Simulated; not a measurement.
# W(110) slab, 3 layers: phonon inputs changed, part 2 of 2

Aim: a phonon run on W(110) slab, 3 layers at the usual settings, then tests of other inputs against it.

DFT PBE, scalar-relativistic, plane waves, PAW; PAW set soft_1.

So far, highest frequency on the path or at a solved wavevector (cm⁻¹): step 3 (response at finite wavevector) 226.

### 4. Test: a supercell key

The change under test: a supercell key. Against the base run the input also has no q mesh and a cap on SCF iterations.

This step: DFT PBE, scalar-relativistic, plane waves, PAW.

input.yaml

```yaml
crystal:
  lattice:
    - [1.5388658068, 2.2250915075, 0.0]
    - [-1.5388658068, 2.2250915075, 0.0]
    - [0.0, 0.0, 32.7519710216]
  atoms:
    - { symbol: W, position: [0.0, 0.0, 0.1986033034] }
    - { symbol: W, position: [0.5, 0.5, 0.266792951] }
    - { symbol: W, position: [0.0, 0.0, 0.3349825986] }
  periodic: [true, true, false]
kpoints:
  mp_grid: { grid: [16, 16, 1] }
hamiltonian:
  xc: pbe
  pseudopotentials: { kind: paw, paw: { folder: soft_1 } }
scf:
  occupations: { method: methfessel_paxton, width: 0.2 }
  max_iter: 80
output:
  eigenvalues: true
phonons:
  method: dfpt
  supercell: [2, 2, 2]
```

Run with:

```
$ dft run input.yaml --threads 8 --pin off --max-ram 16384MiB --backend cpu --events-out ev --progress --plain --runs-dir out
```

Numbers of over 12 decimals in the logs are rounded to 6 here.

The log of the run:

```text
Error: invalid value for `phonons.supercell`: set with method: dfpt — a finite-displacement knob: the key is read under method: fd alone, which displaces atoms in that supercell; dfpt displaces nothing. How far the force constants reach is set under fd by supercell's repeats or qmesh's divisions, and under dfpt by the divisions of qmesh, the mesh of wave vectors that it solves, the costly one; without qmesh dfpt forms no density of states and no thermodynamic sums. Remove supercell
```

It took 0.04 s on 8 threads of AMD EPYC 7B13 (Zen 3), shared host; peak memory 0.043 GiB.

The input was rejected at the start.

The program's message: “Error: invalid value for `phonons.supercell`: set with method: dfpt — a finite-displacement knob: the key is read under method: fd alone, which displaces atoms in that supercell; dfpt displaces nothin …”

The fault put into the input: a supercell asked of linear response.

### 5. Test: coarser exchange-correlation grid

The change under test: coarser exchange-correlation grid. A coarse grid for exchange and correlation breaks translation symmetry slightly, which shows in the acoustic modes. Against the base run the input also has a 2×2×1 q mesh.

This step: DFT PBE, scalar-relativistic, plane waves, PAW; PAW set soft_1.

input.yaml, as its differences from that of step 4:

```diff
@@ -17,3 +17,2 @@
   occupations: { method: methfessel_paxton, width: 0.2 }
-  max_iter: 80
 output:
@@ -22,2 +21,9 @@
   method: dfpt
-  supercell: [2, 2, 2]
+  qmesh: [2, 2, 1]
+  temperatures: { t_max: 1000, t_step: 50 }
+  qpath:
+    path: [[0.0, 0.0, 0.0], [0.5, 0.5, 0.0], [0.63042352, 0.36957648, 0.0]]
+    npoints: 10
+  dielectric: false
+basis:
+  xc_grid: 1
```

The log of the run:

```text
[...]
Crystal: 3 atoms, lattice volume = 224.293 Å³
Basis set: ecut = 420 eV, 4467 PW (Γ)
Bands: 26, of which v1, the nominal top of the filled ones, is band 21 counted from 1 (20 counted from 0)
Symmetry: 8 space group operations
k-points: 73 of 256 (irreducible under 4 space group operations)
[...]
SCF iter   1: F=—  HF=-31156.227402 eV  |F-HF|=—  |Δ(HF+E_count)|=         —  Δρ=3.20e-2  dr2=8.16e0  ethr=3.10e-3  ⟨swp⟩=13.6  Hψ=33925  notcnv=0
[...]
SCF iter  12: F=-31154.850945 eV  HF=-31154.850945 eV  |F-HF|=3.64e-11  |Δ(HF+E_count)|=  2.18e-10  S|Δr|=    0.00e0  Δρ=1.67e-8  dr2=5.06e-13  ethr=1.00e-12  ⟨swp⟩=26.7  Hψ=20345  notcnv=0
SCF 1 converged in 12 iterations: F = -31154.850945 eV  dr2 = 5.06e-13
[...]
SCF converged after 12 iterations
[...]
Free energy (F): -31154.850945 eV
[...]
Internal energy: -31154.846575 eV  (E = F + TS)
E sigma→0 (E₀):  -31154.849853 eV
Entropy (-TS):   -0.004370 eV (-1.457 meV/atom)
Fermi energy:    -4.911017 eV
[...]
--- Band table (eV; the first three rows and the last of 73) ---
  k-point 0: bands = [... 17 lower, -6.5985, -6.3477, -6.2758, -5.6437, -5.0681, -4.3860, -3.2485, -2.9556, ... 6 higher]
  k-point 1: bands = [... 17 lower, -6.7016, -6.3819, -6.2024, -5.7474, -5.0009, -4.5808, -3.2917, -3.0470, ... 6 higher]
  k-point 2: bands = [... 17 lower, -6.8891, -6.5809, -6.1660, -5.6944, -5.2463, -4.5884, -3.3137, -3.1656, ... 6 higher]
  k-point 72: bands = [... 17 lower, -7.3791, -4.7363, -4.6955, -4.1867, -3.7507, -2.5045, -1.5907, -1.3976, ... 6 higher]
  ° read free of the cell's end (the report's vacuum.weakly_bound_levels)
[...]
ASR residual: 2.223e-4 → 0.000e0 eV/Å²; symmetrization residual: 3.732e-5 eV/Å²
[...]
ASR residual per site (eV/Å²): 1.09e-4 5.27e-5 2.22e-4
  Γ frequencies (cm⁻¹): 0.00 0.00 0.00 56.97 60.51 113.47 114.58 117.18 188.04
--- Phonons (arbitrary-q DFPT): 3 irreducible q on the 2×2×1 mesh ---
[...]
interpolated dispersion: 21 rows × 9 modes
[...]
zero-point energy: 0.075674 eV/cell   skipped modes (ω ≤ 0): 3   left out of the sums: 5.79e-4 of the cell's modes: C_V's classical limit lies that fraction below 3 k_B per atom; for a crystal, a wire or a layer, F and S can be off by more, and a phonons.interpolated_qmesh denser along its periods is the remedy for the sampling
```

It took 3.1 min on 8 threads; peak memory 2.5 GiB; 23 min of CPU time.

Numbers from this step:

- sum-rule residual before enforcement: 2.22e-4 eV/Å²
- lowest frequency on the path: 0 cm⁻¹
- mean frequency: 135.7 cm⁻¹

Frequencies (cm⁻¹) solved at each irreducible wavevector; negative means imaginary. Frequencies by wavevector, by row:

| q in reciprocal lattice units | star | mode 1 | mode 2 | mode 3 | mode 4 | mode 5 | mode 6 | mode 7 | mode 8 | mode 9 |
| --- | --- | --- | --- | --- | --- | --- | --- | --- | --- | --- |
| 0 0 0 | 1 | 0 | 0 | 0 | 57 | 60.5 | 113.5 | 114.6 | 117.2 | 188 |
| 0 -0.5 0 | 2 | 94 | 106.3 | 121.9 | 126.2 | 144.3 | 148.5 | 175.1 | 177.9 | 226.5 |
| -0.5 -0.5 0 | 1 | 117 | 125.4 | 126.6 | 147.5 | 152.1 | 160 | 170.5 | 178.9 | 213.7 |

Patterns of degenerate modes are one choice out of their space. Modes at Γ:

| mode | frequency (cm⁻¹) | symmetry |
| --- | --- | --- |
| 1 | 0.0 | acoustic |
| 2 | 0.0 | acoustic |
| 3 | 0.0 | acoustic |
| 4 | 57.0 | B2g |
| 5 | 60.5 | B3g |
| 6 | 113.5 | B2u |
| 7 | 114.6 | Ag |
| 8 | 117.2 | B3u |
| 9 | 188.0 | B1u |

With coarser exchange-correlation grid the modes at Γ move by less than 0.1 cm⁻¹.

### 6. Summary of results

| Quantity | Value |
| --- | --- |
| highest optical mode at the zone centre (no LO-TO term), base | 188 cm⁻¹ |
| lowest optical zone-centre mode, base | 57.0 cm⁻¹ |
| highest optical mode at the zone centre (no LO-TO term), coarser exchange-correlation grid | 188 cm⁻¹ |
| lowest optical zone-centre mode, coarser exchange-correlation grid | 57.0 cm⁻¹ |

With a supercell key the run was refused at the start: a supercell asked of linear response. With coarser exchange-correlation grid the modes at Γ move by less than 0.1 cm⁻¹. With no gap, or one that is small against the smearing, the frequencies hang on the k mesh and the smearing, most of all near Kohn anomalies. In a sheet or slab the interpolated bending branch near Γ is rough, since the rotational sum rule isn't imposed. Spin-orbit coupling is left out, which can matter for the heavy elements here. A phonon run warned that its eigensolver left some bands unconverged in a pass. The starting cell was built on a prototype and not taken from a measurement. These are harmonic frequencies at zero temperature: anharmonic shifts, linewidths and thermal expansion are left out.

[Logs are printed without paths, hosts, clocks, repeated set-up lines and the standing remarks that a program may print on its own settings, such as how far it seeks lower states.]

[Hosts, paths, dates, database ids (printed as entryN), source tags and the programs' standing remarks are cut or masked in the printed files.]
